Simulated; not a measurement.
## SrLiBr3 (built on the sites of a database entry of BaLiF3), mode at q = (-0.5, -0.5, -0.5) of 84.9i cm⁻¹, pattern of space group no. 167: energy from the parent against largest atomic shift, fitted and tested on a withheld row

System: SrLiBr3 (built on the sites of a database entry of BaLiF3), mode at q = (-0.5, -0.5, -0.5) of 84.9i cm⁻¹, pattern of space group no. 167, 2 Sr, 2 Li and 6 Br in the cell. Cell as run: a = 6.982, b = 6.982, c = 6.982 Å, angles 90.0, 60.0, 60.0°, 10 atoms. From the study “SrLiBr3 (built on the sites of a database entry of BaLiF3): following an unstable mode”.

Method: DFT LDA, scalar-relativistic, plane waves, norm-conserving pseudopotentials. Settings shared by all rows: cutoff 1006.82 eV, 4×4×4 k-mesh. Each path keeps the symmetry of its pattern, so a lower phase may lie along a pattern not tried. The starting cell was built on a prototype and not taken from a measurement, so the phase need not exist.

The table, with one value held back:

```
largest atomic shift (Å)  energy from the parent (meV/atom)
                       0                               0.00
                    0.04                              -1.01
                    0.08                              -4.01
                    0.14                                  ?
                    0.22                             -27.75
                    0.32                             -52.37
                    0.45                             -82.76
                     0.6                             -95.22
```

Q: Fit the rows given and predict the energy from the parent at largest atomic shift = 0.14 Å.

**Law.** Measured from the parent, where it is zero, the energy is expanded in even powers of the amplitude, as for a mode whose two signs are alike. In symbols, E = c2 u² + c4 u⁴ + c6 u⁶, with energy from the parent in meV/atom.

**Fit.** Least squares on 6 rows gives c2 = -627.666, c4 = 1175.87 and c6 = -464.157.

| largest atomic shift (Å) | computed | fit | computed − fit |
| --- | --- | --- | --- |
| 0.04 | -1.01 | -1.001 | -0.009 |
| 0.08 | -4.01 | -3.969 | -0.041 |
| 0.22 | -27.75 | -27.677 | -0.073 |
| 0.32 | -52.37 | -52.441 | 0.071 |
| 0.45 | -82.76 | -82.739 | -0.021 |
| 0.6 | -95.22 | -95.223 | 0.003 |

The quadratic term is negative, so the parent is unstable along this mode; the fit's minimum lies at u = 0.576 Å, 95.8 meV/atom down.

**Prediction.** At largest atomic shift = 0.14 Å the law predicts -11.854 meV/atom. The computed value is -11.94 meV/atom, 0.086 below the prediction. The row lies between fitted rows, so this is an interpolation. The miss is 1.9 times the rms residual of the fit, 0.046.

Measured cost of this study's runs, whether or not they are used above (LDA, SrLiBr3, cutoff 1006.8 eV), all on 8 threads of Intel Xeon Platinum 8488C (Sapphire Rapids), shared host:

| run | atoms | k-mesh | q-mesh | runs | wall time |
| --- | --- | --- | --- | --- | --- |
| SCF | 5 | 4×4×4 | – | 2 | 0.9 to 1.4 s each |
| cell relaxation | 5 | 6×6×6 | – | 1 | 6.6 s |
| cell relaxation | 5 | 4×4×4 | – | 2 | 1.4 to 2.5 s each |
| DFPT phonons and Raman tensors | 5 | 4×4×4 | – | 1 | 1.7 min |
| DFPT phonons | 5 | 4×4×4 | 2×2×2 | 1 | 52 s |
| SCF | 10 | 4×4×4 | – | 17 | 1.8 to 9.5 s each |
| cell relaxation | 10 | 4×4×4 | – | 1 | 24 s |

[Logs are printed without paths, hosts, clocks, repeated set-up lines and the standing remarks that a program may print on its own settings, such as how far it seeks lower states.]

[Hosts, paths, dates, database ids (printed as entryN), source tags and the programs' standing remarks are cut or masked in the printed files.]
